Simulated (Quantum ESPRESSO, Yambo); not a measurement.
An input for Quantum ESPRESSO 7.5 (SnS2 (1T monolayer)):

```
&control
  calculation = 'vc-relax'
  prefix = 'x'
  outdir = 'o'
  pseudo_dir = 'pseudo'
  forc_conv_thr = 4e-4
  nstep = 60
/
&system
  ibrav = 0
  nat = 3
  ntyp = 2
  ecutwfc = 82.8
  nbnd = 18
  force_symmorphic = .true.
  occupations = 'smearing'
  smearing = 'fd'
  degauss = 0.002
/
&electrons
  conv_thr = 1e-9
  electron_maxstep = 80
  mixing_beta = 0.5
/
&ions
/
&cell
  press_conv_thr = 0.3
  cell_dofree = '2Dxy'
/
ATOMIC_SPECIES
  Sn 118.71 Sn.upf
  S 32.06 S.upf
CELL_PARAMETERS angstrom
  3.6225534800 0.0000000000 0.0000000000
  -1.8112767400 3.1372233402 0.0000000000
  0.0000000000 0.0000000000 15.0000000000
ATOMIC_POSITIONS crystal
  Sn 0.0000000000 0.0000000000 0.5000000000
  S 0.3333333333 0.6666666667 0.5981320825
  S 0.6666666667 0.3333333333 0.4018679175
K_POINTS automatic
  9 9 1 0 0 0
```

```sh
OMP_NUM_THREADS=1 mpirun -n 8 pw.x -nk 8 -in pw.in > pw.out
```

Estimate wall time and host memory on 8 MPI ranks of Arm Neoverse V2, shared host.

It took 85 s; on shared hardware allow 43 s to 2.8 min. Peak host memory was 1.2 GiB.

[Paths, hosts, dates, memory and timing lines, banners, echoed tables and standing remarks are left out of the program output.]

[Logs are printed without paths, hosts, clocks, repeated set-up lines and the standing remarks that a program may print on its own settings, such as how far it seeks lower states.]

[Runs of the session that timed out or met a known fault of the program may be left out.]

[Hosts, paths, dates, database ids (printed as entryN), source tags and the programs' standing remarks are cut or masked in the printed files.]
